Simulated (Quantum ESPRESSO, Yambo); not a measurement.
# PtS2 (1T monolayer): Bethe-Salpeter spectra with Yambo, part 2 of 2

How far does the k mesh set the exciton binding of PtS2 (1T monolayer)?

Quantum ESPRESSO 7.5 and Yambo 5.3.0; PBE and many-body steps on it, plane waves. Known limits of the many-body steps: not at the basis limit; no spin polarisation; d states lean on the start; no spin-orbit coupling; bindings not settled in the k mesh.

So far. Step 18 (k mesh (12×12×1)): The lowest state lies at 2.334 eV, 0.779 eV under the direct gap. Step 19 (Empty states on the mesh, 15×15×1 mesh, 53 bands): On this mesh the gap is 1.825 eV.

**21. k mesh (15×15×1)**

This step: Bethe-Salpeter equation on PBE with a scissors shift, plane waves, norm-conserving pseudopotentials.

Contents of bse12.in:

```
optics
bss
bse
em1s
dipoles
rim_cut
rim_w
RandQpts= 3000000
RandGvec= 100 RL
CUTGeo= "slab z"
RandGvecW= 9 RL
Chimod= "HARTREE"
BSKmod= "SEX"
BSEmod= "resonant"
BSSmod= "d"
BSENGexx= 30 Ry
BSENGBlk= 4 Ry
% BSEQptR
 1 | 1 |
%
% BSEBands
 12 | 17 |
%
% BEnRange
 0 | 6 | eV
%
% BDmRange
 0.1 | 0.1 | eV
%
BEnSteps= 121
% BLongDir
 1 | 0 | 0 |
%
% BndsRnXs
 1 | 53 |
%
NGsBlkXs= 4 Ry
% LongDrXs
 1 | 1 | 0 |
%
% KfnQP_E
 1.206 | 1.0 | 1.0 |
%
WRbsWF
```

On the command line:

```bash
OMP_NUM_THREADS=1 mpirun -n 4 yambo -F bse12.in -J bse12 -C bse12 > bse12.log
```

Numbers from this step:

```yaml
transitions_in_the_window: 1800
direct_gap_of_the_transition_levels: 3.120 eV
lowest_state: 2.349 eV
first_strong_exciton_over_a_fiftieth_of_the_strongest_listed: 2.408 eV
binding_of_the_lowest_state_below_the_direct_gap: 0.7708 eV
```

The lowest state lies at 2.349 eV, 0.771 eV under the direct gap.

The Im polarisability of the sheet has structure finer than the step of the table below, so its rows give means over 0.2 eV, whole bins alone (the curve runs from 0 to 6 eV). Peaks (eV: height): BSE 2.50: 60.3; no electron-hole interaction 3.50: 27.6.

Sheet polarisability (bohr); field along x; broadening 0.1 eV; transition window only. Limits: finite bands, cutoff and mesh; no spin polarisation; d states lean on the start; no spin-orbit coupling; exciton not shown settled in the k mesh. The Im polarisability of the sheet by photon energy; means over each step:

```csv
photon energy (eV),BSE,no electron-hole interaction
0.2,0.184,0.0932
0.4,0.217,0.105
0.6,0.261,0.118
0.8,0.319,0.135
1.0,0.401,0.156
1.2,0.520,0.182
1.4,0.704,0.215
1.6,1.02,0.259
1.8,1.62,0.319
2.0,3.03,0.405
2.2,8.11,0.535
2.4,36.3,0.747
2.6,38.0,1.14
2.8,18.8,2.06
3.0,14.4,5.53
3.2,11.4,18.0
3.4,10.9,24.7
3.6,9.35,22.5
3.8,8.92,16.0
4.0,6.66,16.9
4.2,7.34,15.3
4.4,6.00,14.1
4.6,5.12,10.3
4.8,4.01,9.11
5.0,2.56,9.63
5.2,1.60,7.24
5.4,0.939,7.74
5.6,0.496,6.06
5.8,0.310,4.99
```

The window of bands is narrower than in the first exciton run, so this row is not like for like with it.

**22. The runs together**

```csv
run,mesh,transitions,broadening (eV),direct gap (eV),lowest state (eV),binding (eV),tallest peak (eV),height
excitons,6×6×1,1620,0.1,3.271,2.279,0.991,2.35,52.4
levels from G0W0,6×6×1,432,0.1,3.271,2.301,0.970,2.50,39.3
triplet (no exchange term),6×6×1,432,0.1,3.271,2.169,1.102,-,-
beyond Tamm-Dancoff,6×6×1,432,0.1,3.271,2.279,0.992,2.35,48.8
finite momentum (q 2),6×6×1,288,0.1,-,2.292,-,5.00,0.341
finite momentum (q 3),6×6×1,288,0.1,-,2.304,-,5.15,0.378
RPA with local fields (no direct term),6×6×1,1620,0.1,3.271,-,-,3.50,19.4
k mesh (9×9×1),9×9×1,972,0.1,3.082,2.266,0.816,2.40,58.4
k mesh (12×12×1),12×12×1,1152,0.1,3.113,2.334,0.779,2.50,62.9
k mesh (15×15×1),15×15×1,1800,0.1,3.120,2.349,0.771,2.50,60.3
```

**23. Results**

```yaml
excitons: lowest state 2.279 eV (not settled in the k mesh)
levels_from_g0w0: lowest state 2.301 eV (not settled in the k mesh)
triplet_no_exchange_term: lowest state 2.169 eV (not settled in the k mesh)
beyond_tamm_dancoff: lowest state 2.279 eV (not settled in the k mesh)
finite_momentum_q_2: lowest state 2.292 eV (not settled in the k mesh)
finite_momentum_q_3: lowest state 2.304 eV (not settled in the k mesh)
rpa_with_local_fields_no_direct_term: tallest peak 3.5 eV
k_mesh_9x9x1: lowest state 2.266 eV (not settled in the k mesh)
k_mesh_12x12x1: lowest state 2.334 eV (not settled in the k mesh)
k_mesh_15x15x1: lowest state 2.349 eV (not settled in the k mesh)
```

**Reading.** On the 6×6×1 mesh the lowest exciton lies at 2.279 eV, 0.991 eV below the direct gap. That state is dark or weak; the first strong one lies at 2.336 eV. Bindings below are those of the lowest state. The binding falls with the mesh: 0.78 eV on 12×12×1 and 0.77 eV on 15×15×1. A line in one over the number of k points through the two densest ends at 0.76 eV, a rough limit. Levels from G0W0, against «excitons (6×6×1)»: the lowest state moves by +0.021 eV (keys changed: BSEBands, BEnSteps, BEnRange, KfnQP_E and the band window). Triplet (no exchange term), against «excitons (6×6×1)»: the lowest state moves by −0.111 eV (keys changed: BSEBands, BSENGexx, BEnSteps, BEnRange and the band window). Triplets are dark. Beyond Tamm-Dancoff, against «excitons (6×6×1)»: the lowest state stays within 0.01 eV (keys changed: BSEBands, BSEmod, BEnSteps, BEnRange and the band window). Finite momentum (q 2), against «excitons (6×6×1)»: the lowest state moves by +0.013 eV (keys changed: BSEBands, BSEQptR, BEnSteps, BEnRange and the band window). Finite momentum (q 3), against «excitons (6×6×1)»: the lowest state moves by +0.024 eV (keys changed: BSEBands, BSEQptR, BEnSteps, BEnRange and the band window). RPA with local fields (no direct term), against «excitons (6×6×1)»: the tallest peak goes from 2.35 eV to 3.50 eV (keys changed: BSKmod, BSSmod and BSHayTrs). k mesh (9×9×1), against «excitons (6×6×1)»: the lowest state moves by −0.013 eV (keys changed: BndsRnXs, NGsBlkXs, BSEBands, BSENGBlk, BEnSteps, BEnRange, the mesh and the band window). k mesh (12×12×1), against «k mesh (9×9×1)»: the lowest state moves by +0.068 eV (keys changed: BSEBands, BEnSteps, BEnRange, the mesh and the band window). k mesh (15×15×1), against «k mesh (12×12×1)»: the lowest state moves by +0.014 eV. A rigid shift treats all transitions alike. In the G0W0 table the openings from the upper filled bands to the empty bands at the same k run from +0.89 to +1.69 eV (median +1.29), where the shift is +1.21 eV, so peaks stand off by such differences. Lines within a few meV of each other can be one level split by numerical noise, or distinct levels. Screening is static and electronic alone, and only transitions inside the band window count. The runs have no spin polarisation. For a closed low-spin shell that is the natural state; where a d or f shell is open it is a constraint, and the gap is then not the crystal's own. With d states at the gap, one-shot GW leans hard on its start. The many-body steps are scalar-relativistic: spin-orbit coupling is not in them.

[Paths, hosts, dates, memory and timing lines, banners, echoed tables and standing remarks are left out of the program output.]

[Logs are printed without paths, hosts, clocks, repeated set-up lines and the standing remarks that a program may print on its own settings, such as how far it seeks lower states.]

[Runs of the session that timed out or met a known fault of the program may be left out.]

[Hosts, paths, dates, database ids (printed as entryN), source tags and the programs' standing remarks are cut or masked in the printed files.]
